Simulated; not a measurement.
# Bi on Ag(111), fcc start, 2x2 cell: work function, bands and core levels

Wanted: core-level shifts and unfolded surface bands for Bi on Ag(111), fcc start, 2x2 cell.

Calculated with an electronic-structure code; DFT, PBE, plane-wave PAW, scalar-relativistic; PAW set soft_1, in the first sound run; inputs show where later runs differ.

## 1. Starting point

The cell holds 4 atoms: 4 Ag. Its edges and angles: a = 2.934 Å, b = 2.934 Å, c = 22.188 Å, α = 90.0°, β = 90.0°, γ = 60.0°. It derives from Ag. Vacuum lies along c.

## 2. The clean face

The clean face is the reference for what the added atoms change.

The input, input.yaml:

```yaml
crystal:
  lattice:
    - [2.9344931419, 0.0, 0.0]
    - [1.467246571, 2.5413456081, 0.0]
    - [0.0, 0.0, 22.1880108514]
  atoms:
    - { symbol: Ag, position: [0.0, 0.0, 0.661979614] }
    - { symbol: Ag, position: [0.666666667, 0.666666667, 0.553993205] }
    - { symbol: Ag, position: [0.333333333, 0.333333333, 0.446006795] }
    - { symbol: Ag, position: [0.0, 0.0, 0.338020386] }
kpoints:
  mp_grid: { grid: [18, 18, 1] }
scf:
  occupations: { method: fermi_dirac, width: 0.05 }
  n_extra_bands: 12
hamiltonian:
  xc: pbe
  pseudopotentials: { kind: paw, paw: { folder: soft_1 } }
output:
  forces: true
  write_potential: true
  volumetric_format: []
  dos:
    projected: true
    de: 0.05
    e_range: [-30, 12]
    method: { smearing: { sigma: 0.1, scheme: gaussian } }
efield:
  axis: 3
  dipole_correction: true
relax:
  f_tol: 0.03
  max_steps: 50
  constraints: [{ sites: [2, 3] }]
```

On the command line:

```console
$ dft run input.yaml --threads 8 --pin off --max-ram 40960MiB --backend cuda --events-out ev --progress --plain --runs-dir out
```

Numbers of over 12 decimals in the logs are rounded to 6 here.

The log of the run:

```text
The last accepted step is kept in <dir> (removed where the run ends without a failure and the disk answers)
scf.n_extra_bands = 12 over 38 filled bands (N_el = 76.0): the run solves 50 bands
Engine: dft, aarch64-unknown-linux-gnu
Pseudopotentials: kind: paw
Pseudopotential: Ag, paw, valence charge 19, recommended cutoff 420 eV (normal), soft_1/Ag.paw
Functional definition: PBE
  parameter kappa = 0.804
  parameter beta = 0.066725
  exchange = pbe_x(kappa = kappa, mu = beta*pi^2/3)
  correlation = pbe_c(beta = beta)
[...]
Crystal: 4 atoms, lattice volume = 165.468 Å³
Basis set: ecut = 420 eV, 3207 PW (Γ), exchange–correlation on 40×40×300 points (8 copies of the dense FFT grid, shifted against one another)
Bands: 50, of which v1, the nominal top of the filled ones, is band 38 counted from 1 (37 counted from 0)
Symmetry: 6 space group operations
k-points: 37 of 324 (time reversal used)
Non-local potential: Ag, projectors of the file, l = 0: 3, l = 1: 2, l = 2: 2, l = 3: 1
PAW form: soft (Blöchl's): semilocal exchange-correlation on the pseudo side does not see the compensation charge
PAW one-centre angular grid: Ag, 590 points (default); XC on 64 Gauss nodes
Initial density: superposition of atomic densities (neutral atoms: chi_scale 0, normalization atom)
Initial wavefunctions: pseudopotential atomic-orbital guess
[...]
Functional: x = pbe(κ = 0.804, μ = 0.219515), c = pbe(β = 0.066725)
SCF iter   1: F=—  HF=-30362.546406 eV  |F-HF|=—  |Δ(HF+E_count)|=         —  Δρ=3.96e-2  dr2=3.02e0  ethr=3.10e-3  p=0.000 e·Å  D=1.18e-13 V/Å  ΔV_dip=-0.00 eV  dr2_dipole=3.09e-9  V_vac-E_F(+/−)=4.65/4.65 eV  ⟨swp⟩=7.5  Hψ=8021  notcnv=0  defer=73
efield: sawtooth ramp at fractional position 0.9500 (placed from the atoms, in the widest stretch of the axis that holds none; the zero of the levels goes with the place), width 0.1000; the density the first Hamiltonian is built on has a dipole p = 0.000 e·Å; the dipole correction subtracts the counter field D = 1.18e-13 V/Å, which shifts the + side's vacuum level by -0.00 eV against the − side's; the planar-averaged density in the ramp window peaks in size at 7.0e-6 e/Å³
preconditioner: auto → LDOS  [metal: Δε(μ)=0.042 eV  Ē_g=10.376 eV  σ=0.050 eV  W_gap=0.20  n_scr=16 (ndim 8)  ℏωp=19.1 eV  f_vac=0.530  D(μ)=1.59/eV (n_scr^D=8)  β→1.0]
SCF iter   2: F=—  HF=-30363.002445 eV  |F-HF|=—  |Δ(HF+E_count)|=   4.56e-1  Δρ=5.53e-2  dr2=4.16e0  ethr=3.10e-3  p=-0.000 e·Å  D=-2.34e-6 V/Å  ΔV_dip=0.00 eV  dr2_dipole=4.89e-8  V_vac-E_F(+/−)=4.55/4.55 eV  ⟨swp⟩=2.8  Hψ=4119  notcnv=0  defer=185
[...]
SCF iter   6: F=-30361.767551 eV  HF=-30361.767556 eV  |F-HF|=4.96e-6  |Δ(HF+E_count)|=   2.70e-5  Δρ=9.91e-5  dr2=1.79e-5  ethr=2.96e-8  p=0.000 e·Å  D=5.30e-7 V/Å  ΔV_dip=-0.00 eV  dr2_dipole=2.49e-11  V_vac-E_F(+/−)=4.50/4.50 eV  ⟨swp⟩=16.2  Hψ=17261  notcnv=0
SCF 1 converged in 6 iterations: F = -30361.767551 eV  dr2 = 1.79e-5
  greatest PAW one-centre occupation: 1.001 electrons in one spin orbital (limit 2), on the Ag atom at site 1 (counted from 0), in its partial waves of l = 0
relax step   1: F+E_penalty+E_count = -30361.76755093 eV  Δ(F+E_penalty+E_count) = +0.000e0 eV  max|allowed force component| = 4.263e-2 eV/Å  Δτ_max = 0.0000 Å  (6 SCF iters, dr2 threshold 2.25e-5 eV, accepted)
[...]
iter 1 solved again at ethr=1.04e-5 eV; its pass at ethr=3.10e-3 eV (dr2=7.87e-3 eV) is discarded
SCF iter   1: F=—  HF=-30361.768122 eV  |F-HF|=—  |Δ(HF+E_count)|=         —  Δρ=1.90e-3  dr2=6.03e-3  ethr=1.04e-5  p=0.000 e·Å  D=4.82e-7 V/Å  ΔV_dip=-0.00 eV  dr2_dipole=1.63e-5  V_vac-E_F(+/−)=4.49/4.49 eV  ⟨swp⟩=2.1  Hψ=6530  notcnv=0  defer=181
efield: sawtooth ramp at fractional position 0.9500 (handed on by an earlier solve), width 0.1000; the density the first Hamiltonian is built on has a dipole p = 0.000 e·Å; the dipole correction subtracts the counter field D = 4.82e-7 V/Å, which shifts the + side's vacuum level by -0.00 eV against the − side's; the planar-averaged density in the ramp window peaks in size at 7.6e-6 e/Å³
[...]
SCF 2 converged in 7 iterations: F = -30361.768053 eV  dr2 = 1.56e-8
[...]
relax step   2: F+E_penalty+E_count = -30361.76805330 eV  Δ(F+E_penalty+E_count) = -5.024e-4 eV  max|allowed force component| = 6.600e-2 eV/Å  Δτ_max = 0.0718 Å  (7 SCF iters, accepted)
[...]
SCF 3 converged in 6 iterations: F = -30361.769017 eV  dr2 = 2.42e-8
relax step   3: F+E_penalty+E_count = -30361.76901670 eV  Δ(F+E_penalty+E_count) = -9.634e-4 eV  max|allowed force component| = 5.064e-3 eV/Å  Δτ_max = 0.0285 Å  (6 SCF iters, accepted)
[...]
SCF converged after 6 iterations
Free energy (F): -30361.769017 eV
Harris-Foulkes:  -30361.769017 eV  (|F-HF|=1.13e-8)
Internal energy: -30361.758090 eV  (E = F + TS)
E sigma→0 (E₀):  -30361.763553 eV
Entropy (-TS):   -0.010927 eV (-2.732 meV/atom)
Fermi energy:    4.485186 eV
Dipole field:    D = 0.000228 V/Å  (p = 0.000208 e·Å, saw-weighted, corrected)
Work function:   Φ+ = 4.4881 eV   Φ− = 4.4931 eV
Levels:          The Fermi level and band energies are counted from a zero that moves with the ramp; work functions are not
--- Per-component energies (eV) ---
  E_band       = -1897.029474
  E_kinetic    = 1869.779885
  E_local      = -96157.169530  (includes V_loc(G=0)·N_el)
  E_nonlocal   = 127.654395
  E_hartree    = 47534.216945
  E_xc         = -634.063970
  E_vxc        = -802.197060  (∫ρ·V_xc dr)
  E_paw        = -15823.262388  (= ΣΔE_a)
  E_vpaw       = -2003.539075  (= ΣTr[D̂ρ^β])
  E_aug_tail   = 0.001589  (compensation charges beyond the density's cutoff)
  E_efield     = 0.000000  (sawtooth field / dipole correction)
  E_vefield    = 0.000315  (∫n·V_field dr)
  E_ewald      = 32721.084984
  E_smearing   = -0.010927  (= −TS)
  E_closure    = -0.000000  (closes the sum)
  Σ components = -30361.769017   (vs F -30361.769017, Δ=0.00e0)
--- Forces (eV/Å), atoms counted from 1 ---
  atom   1  Ag    -0.00000000     0.00000000    -0.00225666
  atom   2  Ag    -0.00000000     0.00000000     0.00506385
  atom   3  Ag     0.00000000    -0.00000000    -0.03921937
  atom   4  Ag     0.00000000     0.00000000     0.03637943
  max |Σ_I F_I| component: 3.28e-5 eV/Å
--- Band table (eV; the first three rows and the last of 37) ---
  k-point 0: bands = [... 34 lower, 1.2640, 1.2775, 1.2775, 1.5088, 1.5088, 3.6055, 4.8518, 8.5877, ... 8 higher]
  k-point 1: bands = [... 34 lower, 1.2177, 1.2376, 1.2772, 1.5116, 1.6674, 3.7217, 5.0219, 8.6461, ... 8 higher]
  k-point 2: bands = [... 34 lower, 1.0553, 1.1816, 1.2761, 1.5191, 1.9958, 4.0346, 5.4835, 8.8216, ... 8 higher]
  k-point 36: bands = [... 34 lower, 1.4483, 1.4498, 7.7216, 7.8933, 7.8952, 8.6880, 8.6911, 8.9941, ... 8 higher]
--- Relaxed structure (3 steps of the walk, 3 accepted, 0 SCFs on fresh bases) ---
  F+E_penalty+E_count = -30361.76901670 eV   max|allowed force component| = 5.064e-3 eV/Å
  atoms:
    - { symbol: Ag, position: [1.0925880800291961e-18, -1.0925880800291965e-18, 0.660027] }
    - { symbol: Ag, position: [0.666667, 0.666667, 0.552668] }
    - { symbol: Ag, position: [0.333333, 0.333333, 0.446006795] }
    - { symbol: Ag, position: [0.0, 0.0, 0.338020386] }
```

The job ended after 3.1 s (1 × NVIDIA GB200 with 8 threads of Arm Neoverse V2, shared host; peak memory 1.2 GiB).

Step by step:

| step | energy less that of the first step (eV) | largest force component (eV/Å) |
| --- | --- | --- |
| 1 | 0.0000 | 0.0426 |
| 2 | -0.0005 | 0.0660 |
| 3 | -0.0015 | 0.0051 |

Forces are held to the 6 operations that the run works with; a distortion that breaks them can't arise in this run.

The atoms that moved most (Å):

| atom | dx | dy | dz | length |
| --- | --- | --- | --- | --- |
| Ag1 | 0.000 | 0.000 | -0.043 | 0.043 |
| Ag2 | 0.000 | 0.000 | -0.029 | 0.029 |

The relaxed structure:

```cif
data_structure
_symmetry_space_group_name_H-M 'P 1'
_symmetry_Int_Tables_number 1
_cell_length_a 2.9345
_cell_length_b 2.9345
_cell_length_c 22.1880
_cell_angle_alpha 90.000
_cell_angle_beta 90.000
_cell_angle_gamma 60.000
_cell_volume 165.47
loop_
_atom_site_label
_atom_site_type_symbol
_atom_site_fract_x
_atom_site_fract_y
_atom_site_fract_z
_atom_site_occupancy
Ag1 Ag 0.00000 0.00000 0.66003 1
Ag2 Ag 0.66667 0.66667 0.55267 1
Ag3 Ag 0.33333 0.33333 0.44601 1
Ag4 Ag 0.00000 0.00000 0.33802 1
```

Numbers from this step:

| Property | Result |
| --- | --- |
| free energy | -30361.7690 eV |
| energy at zero smearing | -30361.7636 eV |
| smearing term TS | 0.01093 eV |
| Fermi energy | 4.485 eV |
| symmetry operations | 6 |
| zero of energy | Fermi level |
| share of occupied states in no projected shell | 0.0094 of the occupied states in the window |
| DOS at the Fermi level | 1.374 states/eV/cell |
| work function, upper face | 4.487 eV |
| work function, lower face | 4.494 eV |

Maxima picked by a test of local sharpness, so broad peaks and shoulders can be missing; peaks within 0.45 eV of a curve's cut are left out. Valence peaks, by row:

| photon energy (eV) | binding energy (eV) | height (% of the maximum within 13 eV) | main shell | its share (%) |
| --- | --- | --- | --- | --- |
| 21.2 | 4.3 | 95.35 | Ag 4d | 99.82 |
| 21.2 | 3.4 | 100 | Ag 4d | 99.87 |
| 150 | 3.4 | 100 | Ag 4d | 96.74 |
| 150 | 1.4 | 11.8 | Ag 5s | 57.73 |
| 150 | 0.65 | 11.61 | Ag 5s | 71.63 |
| 400 | 4.3 | 95.57 | Ag 4d | 99.69 |
| 400 | 3.35 | 100 | Ag 4d | 99.74 |
| 400 | 0.65 | 4.055 | Ag 4d | 83.62 |
| 1487 | 4.35 | 97.45 | Ag 4d | 99.42 |
| 1487 | 3.3 | 100 | Ag 4d | 99.52 |
| 1487 | 0.65 | 4.691 | Ag 4d | 74.06 |
| 5950 | 4.35 | 98.66 | Ag 4d | 96 |
| 5950 | 3.3 | 100 | Ag 4d | 96.72 |
| 5950 | 1.4 | 12.72 | Ag 5s | 55.85 |
| 5950 | 0.65 | 11.79 | Ag 5s | 69.41 |
| 5950 | 0.35 | 11.03 | Ag 5s | 69.87 |

From the Fermi level. The planar mean, electrostatic potential by z:

| z (Å) | planar mean, electrostatic potential (eV) |
| --- | --- |
| 0.0 | 4.49 |
| 0.5 | 4.49 |
| 1.0 | 4.49 |
| 1.5 | 4.49 |
| 2.0 | 4.49 |
| 2.5 | 4.49 |
| 3.0 | 4.49 |
| 3.5 | 4.49 |
| 4.0 | 4.49 |
| 4.5 | 4.47 |
| 5.0 | 4.42 |
| 5.5 | 4.23 |
| 6.0 | 3.55 |
| 6.5 | 0.870 |
| 7.0 | -7.37 |
| 7.5 | -9.57 |
| 8.0 | -7.42 |
| 8.5 | 0.170 |
| 9.0 | -1.12 |
| 9.5 | -8.67 |
| 10.0 | -9.69 |
| 10.5 | -6.07 |
| 11.0 | 0.709 |
| 11.5 | -3.31 |
| 12.0 | -9.44 |
| 12.5 | -9.50 |
| 13.0 | -3.79 |
| 13.5 | 0.893 |
| 14.0 | -5.22 |
| 14.5 | -9.54 |
| 15.0 | -8.79 |
| 15.5 | -1.34 |
| 16.0 | 3.13 |
| 16.5 | 4.10 |
| 17.0 | 4.38 |
| 17.5 | 4.46 |
| 18.0 | 4.48 |
| 18.5 | 4.48 |
| 19.0 | 4.49 |
| 19.5 | 4.49 |
| 20.0 | 4.49 |
| 20.5 | 4.49 |
| 21.0 | 4.49 |
| 21.5 | 4.49 |
| 22.0 | 4.49 |

Recipe: projected DOS times atomic cross section and asymmetry factor (linear light, 10° from the polarisation), occupied states only, Fermi edge at 77 K, a Lorentzian width of 0.05 eV growing by 0.08 eV per eV of binding energy, and a resolution of 0.15 eV. Each atom is damped by exp[−depth/(λ cos θ)], θ = 75° from the normal, λ from the universal curve. Curves are cut 10 eV under the photon energy, above any shell that the free atom's threshold puts out of reach, or at the lower edge of the window: 8.8 eV at 21.2 eV, 8.8 eV at 150 eV, 8.8 eV at 400 eV, 8.8 eV at 1486.7 eV and 8.8 eV at 5950 eV. Matrix elements of the solid and inelastic losses aren't modelled, nor non-dipole terms, which matter above 3 keV.

How the area divides among the shells (%):

| shell | 21.2 eV | 150 eV | 400 eV | 1486.7 eV | 5950 eV |
| --- | --- | --- | --- | --- | --- |
| Ag 5s | 0.2 | 11.0 | 0.9 | 1.7 | 11.3 |
| Ag 4d | 99.6 | 88.9 | 99.0 | 98.2 | 88.5 |

At the Fermi level the DOS is 1.37 states/eV a cell.

## 3. Relaxation

System of this step: Ag16Bi. The cell holds 17 atoms: 1 Bi and 16 Ag. Its edges and angles: a = 5.869 Å, b = 5.869 Å, c = 24.038 Å, α = 90.0°, β = 90.0°, γ = 60.0°. It derives from Ag. How the cell was made: adsorbate; added: Bi; site: fcc; coverage 0.25 monolayer; cell: 2x2; on one face. Regions: ad, 1 atom (1 Bi); L1, 4 atoms (4 Ag); L2, 4 atoms (4 Ag); L3, 4 atoms (4 Ag); rest, 4 atoms (4 Ag). Vacuum lies along c.

The cut or typed positions aren't at rest, and spectra shift with geometry, so the relaxation comes first. 8 atoms are held to stand for the bulk. A dipole correction cancels the field between unlike faces.

The input, input.yaml:

```yaml
crystal:
  lattice:
    - [5.8689862838, 0.0, 0.0]
    - [2.9344931419, 5.0826912163, 0.0]
    - [0.0, 0.0, 24.0380108514]
  atoms:
    - { symbol: Bi, position: [0.168777189, 0.166666667, 0.68799415] }
    - { symbol: Ag, position: [0.0, 0.0, 0.611032707] }
    - { symbol: Ag, position: [0.5, 0.0, 0.611032707] }
    - { symbol: Ag, position: [0.0, 0.5, 0.611032707] }
    - { symbol: Ag, position: [0.5, 0.5, 0.611032707] }
    - { symbol: Ag, position: [0.833333333, 0.333333333, 0.511357088] }
    - { symbol: Ag, position: [0.333333333, 0.333333333, 0.511357088] }
    - { symbol: Ag, position: [0.833333333, 0.833333333, 0.511357088] }
    - { symbol: Ag, position: [0.333333333, 0.833333333, 0.511357088] }
    - { symbol: Ag, position: [0.166666667, 0.166666667, 0.411681469] }
    - { symbol: Ag, position: [0.666666667, 0.166666667, 0.411681469] }
    - { symbol: Ag, position: [0.166666667, 0.666666667, 0.411681469] }
    - { symbol: Ag, position: [0.666666667, 0.666666667, 0.411681469] }
    - { symbol: Ag, position: [0.0, 0.0, 0.31200585] }
    - { symbol: Ag, position: [0.5, 0.0, 0.31200585] }
    - { symbol: Ag, position: [0.0, 0.5, 0.31200585] }
    - { symbol: Ag, position: [0.5, 0.5, 0.31200585] }
kpoints:
  mp_grid: { grid: [6, 6, 1] }
scf:
  occupations: { method: fermi_dirac, width: 0.05 }
  n_extra_bands: 14
hamiltonian:
  xc: pbe
  pseudopotentials: { kind: paw, paw: { folder: soft_1 } }
output:
  forces: true
  write_potential: true
  volumetric_format: []
efield:
  axis: 3
  dipole_correction: true
relax:
  f_tol: 0.03
  max_steps: 45
  constraints: [{ sites: [9, 10, 11, 12, 13, 14, 15, 16] }]
```

The log of the run:

```text
[...]
concurrent solve slots: 7 of 8 are kept, ahead of what memory takes: no pass of the eigensolver takes more rounds on 7
[...]
Crystal: 17 atoms, lattice volume = 717.060 Å³
Basis set: ecut = 420 eV, 13989 PW (Γ), exchange–correlation on 80×80×324 points (8 copies of the dense FFT grid, shifted against one another)
Bands: 174, of which v1, the nominal top of the filled ones, is band 160 counted from 1 (159 counted from 0)
Symmetry: 1 space group operations
[...]
k-points: 20 of 36 (time reversal used)
[...]
SCF iter   1: F=—  HF=-133848.840625 eV  |F-HF|=—  |Δ(HF+E_count)|=         —  Δρ=4.10e-2  dr2=1.41e1  ethr=3.10e-3  p=-0.000 e·Å  D=-4.04e-7 V/Å  ΔV_dip=0.00 eV  dr2_dipole=4.76e-1  V_vac-E_F(+/−)=4.71/4.71 eV  ⟨swp⟩=6.0  Hψ=13573  notcnv=0  defer=8
[...]
SCF iter   2: F=—  HF=-133849.810249 eV  |F-HF|=—  |Δ(HF+E_count)|=   9.70e-1  Δρ=5.14e-2  dr2=1.55e1  ethr=3.10e-3  p=0.017 e·Å  D=4.26e-3 V/Å  ΔV_dip=-0.10 eV  dr2_dipole=1.23e-1  V_vac-E_F(+/−)=4.44/4.55 eV  ⟨swp⟩=2.5  Hψ=7885  notcnv=0  defer=103
[...]
SCF iter   8: F=-133845.314419 eV  HF=-133845.314415 eV  |F-HF|=3.62e-6  |Δ(HF+E_count)|=   4.58e-6  Δρ=2.35e-5  dr2=3.63e-6  ethr=7.05e-9  p=0.024 e·Å  D=6.08e-3 V/Å  ΔV_dip=-0.15 eV  dr2_dipole=7.96e-7  V_vac-E_F(+/−)=4.41/4.55 eV  ⟨swp⟩=12.0  Hψ=35400  notcnv=0
SCF 1 converged in 8 iterations: F = -133845.314419 eV  dr2 = 3.63e-6
[...]
relax step   1: F+E_penalty+E_count = -133845.31441874 eV  Δ(F+E_penalty+E_count) = +0.000e0 eV  max|allowed force component| = 4.960e0 eV/Å  Δτ_max = 0.0000 Å  (8 SCF iters, dr2 threshold 2.25e-5 eV, accepted)
[...]
SCF 2 converged in 5 iterations: F = -133846.110048 eV  dr2 = 3.50e-5
[...]
relax step   2: F+E_penalty+E_count = -133846.11004842 eV  Δ(F+E_penalty+E_count) = -7.956e-1 eV  max|allowed force component| = 4.867e-1 eV/Å  Δτ_max = 0.1949 Å  (5 SCF iters, dr2 threshold 1.00e-4 eV, accepted)
[...]
SCF 3 converged in 5 iterations: F = -133846.148210 eV  dr2 = 8.18e-6
relax step   3: F+E_penalty+E_count = -133846.14820993 eV  Δ(F+E_penalty+E_count) = -3.816e-2 eV  max|allowed force component| = 1.059e-1 eV/Å  Δτ_max = 0.0860 Å  (5 SCF iters, dr2 threshold 1.48e-5 eV, accepted)
[...]
relax step   4: F+E_penalty+E_count = -133846.15214437 eV  Δ(F+E_penalty+E_count) = -3.934e-3 eV  max|allowed force component| = 5.128e-2 eV/Å  Δτ_max = 0.0477 Å  (6 SCF iters, accepted)
[...]
SCF 5 converged in 6 iterations: F = -133846.153381 eV  dr2 = 7.95e-8
relax step   5: F+E_penalty+E_count = -133846.15338060 eV  Δ(F+E_penalty+E_count) = -1.236e-3 eV  max|allowed force component| = 5.621e-3 eV/Å  Δτ_max = 0.0466 Å  (6 SCF iters, accepted)
[...]
SCF converged after 6 iterations
[...]
--- Relaxed structure (5 steps of the walk, 5 accepted, 0 SCFs on fresh bases) ---
  F+E_penalty+E_count = -133846.15338060 eV   max|allowed force component| = 5.621e-3 eV/Å
  atoms:
    - { symbol: Bi, position: [0.167046, 0.166671, 0.699401] }
    - { symbol: Ag, position: [-0.0049468, -0.00494361, 0.608639] }
    - { symbol: Ag, position: [0.510040, -0.00502165, 0.608585] }
    - { symbol: Ag, position: [-0.00498642, 0.509966, 0.608612] }
    - { symbol: Ag, position: [0.499963, 0.500000, 0.618170] }
    - { symbol: Ag, position: [0.830426, 0.334784, 0.510759] }
    - { symbol: Ag, position: [0.334790, 0.334796, 0.510748] }
    - { symbol: Ag, position: [0.833365, 0.833334, 0.509685] }
    - { symbol: Ag, position: [0.334784, 0.830420, 0.510753] }
    - { symbol: Ag, position: [0.166667, 0.166666667, 0.411681469] }
    - { symbol: Ag, position: [0.666667, 0.166666667, 0.411681469] }
    - { symbol: Ag, position: [0.166667, 0.666666667, 0.411681469] }
    - { symbol: Ag, position: [0.666667, 0.666666667, 0.411681469] }
    - { symbol: Ag, position: [0.0, 0.0, 0.31200585] }
    - { symbol: Ag, position: [0.500000, 0.0, 0.31200585] }
    - { symbol: Ag, position: [5.551115123125783e-17, 0.5, 0.31200585] }
    - { symbol: Ag, position: [0.500000, 0.5, 0.31200585] }
```

It took 8.3 s on 1 × NVIDIA GB200 with 8 threads; peak memory 1.4 GiB; 24 s of CPU time.

Relaxation path:

| step | energy less that of the first step (eV) | largest force component (eV/Å) |
| --- | --- | --- |
| 1 | 0.0000 | 4.9597 |
| 2 | -0.7956 | 0.4867 |
| 3 | -0.8338 | 0.1059 |
| 4 | -0.8377 | 0.0513 |
| 5 | -0.8390 | 0.0056 |

The atoms that moved most (Å):

| atom | dx | dy | dz | length |
| --- | --- | --- | --- | --- |
| Bi1 | -0.010 | 0.000 | 0.274 | 0.274 |
| Ag5 | 0.000 | 0.000 | 0.172 | 0.172 |
| Ag3 | 0.044 | -0.026 | -0.059 | 0.078 |
| Ag4 | 0.000 | 0.051 | -0.058 | 0.077 |
| Ag2 | -0.044 | -0.025 | -0.058 | 0.076 |
| Ag8 | 0.000 | 0.000 | -0.040 | 0.040 |
| Ag7 | 0.013 | 0.007 | -0.015 | 0.021 |
| Ag9 | 0.000 | -0.015 | -0.015 | 0.021 |

The relaxed structure:

```cif
data_structure
_symmetry_space_group_name_H-M 'P 1'
_symmetry_Int_Tables_number 1
_cell_length_a 5.8690
_cell_length_b 5.8690
_cell_length_c 24.0380
_cell_angle_alpha 90.000
_cell_angle_beta 90.000
_cell_angle_gamma 60.000
_cell_volume 717.06
loop_
_atom_site_label
_atom_site_type_symbol
_atom_site_fract_x
_atom_site_fract_y
_atom_site_fract_z
_atom_site_occupancy
Bi1 Bi 0.16705 0.16667 0.69940 1
Ag2 Ag 0.99505 0.99506 0.60864 1
Ag3 Ag 0.51004 0.99498 0.60858 1
Ag4 Ag 0.99501 0.50997 0.60861 1
Ag5 Ag 0.49996 0.50000 0.61817 1
Ag6 Ag 0.83043 0.33478 0.51076 1
Ag7 Ag 0.33479 0.33480 0.51075 1
Ag8 Ag 0.83337 0.83333 0.50969 1
Ag9 Ag 0.33478 0.83042 0.51075 1
Ag10 Ag 0.16667 0.16667 0.41168 1
Ag11 Ag 0.66667 0.16667 0.41168 1
Ag12 Ag 0.16667 0.66667 0.41168 1
Ag13 Ag 0.66667 0.66667 0.41168 1
Ag14 Ag 0.00000 0.00000 0.31201 1
Ag15 Ag 0.50000 0.00000 0.31201 1
Ag16 Ag 0.00000 0.50000 0.31201 1
Ag17 Ag 0.50000 0.50000 0.31201 1
```

Numbers from this step:

```yaml
free_energy: -133846.1534 eV
energy_at_zero_smearing: -133846.1346 eV
smearing_term_ts: 0.03755 eV
fermi_energy: 4.455 eV
symmetry_operations: 1
work_function_upper_face: 4.326 eV
work_function_lower_face: 4.524 eV
```

The relaxation ends 49 meV an atom lower, with a largest force component of 0.0056 eV/Å on the free atoms. For the work function, upper face, step 2 gave 4.49 eV; this run, with 17 atoms, gives 4.33 eV (-4 %).

(Continued in part 2 of 4.)

[Logs are printed without paths, hosts, clocks, repeated set-up lines and the standing remarks that a program may print on its own settings, such as how far it seeks lower states.]

[Hosts, paths, dates, database ids (printed as entryN), source tags and the programs' standing remarks are cut or masked in the printed files.]

[Maps of the electrostatic potential energy from the program leave out the sawtooth potential of an applied field or a dipole correction, so their vacuum need not be flat; work functions include it.]
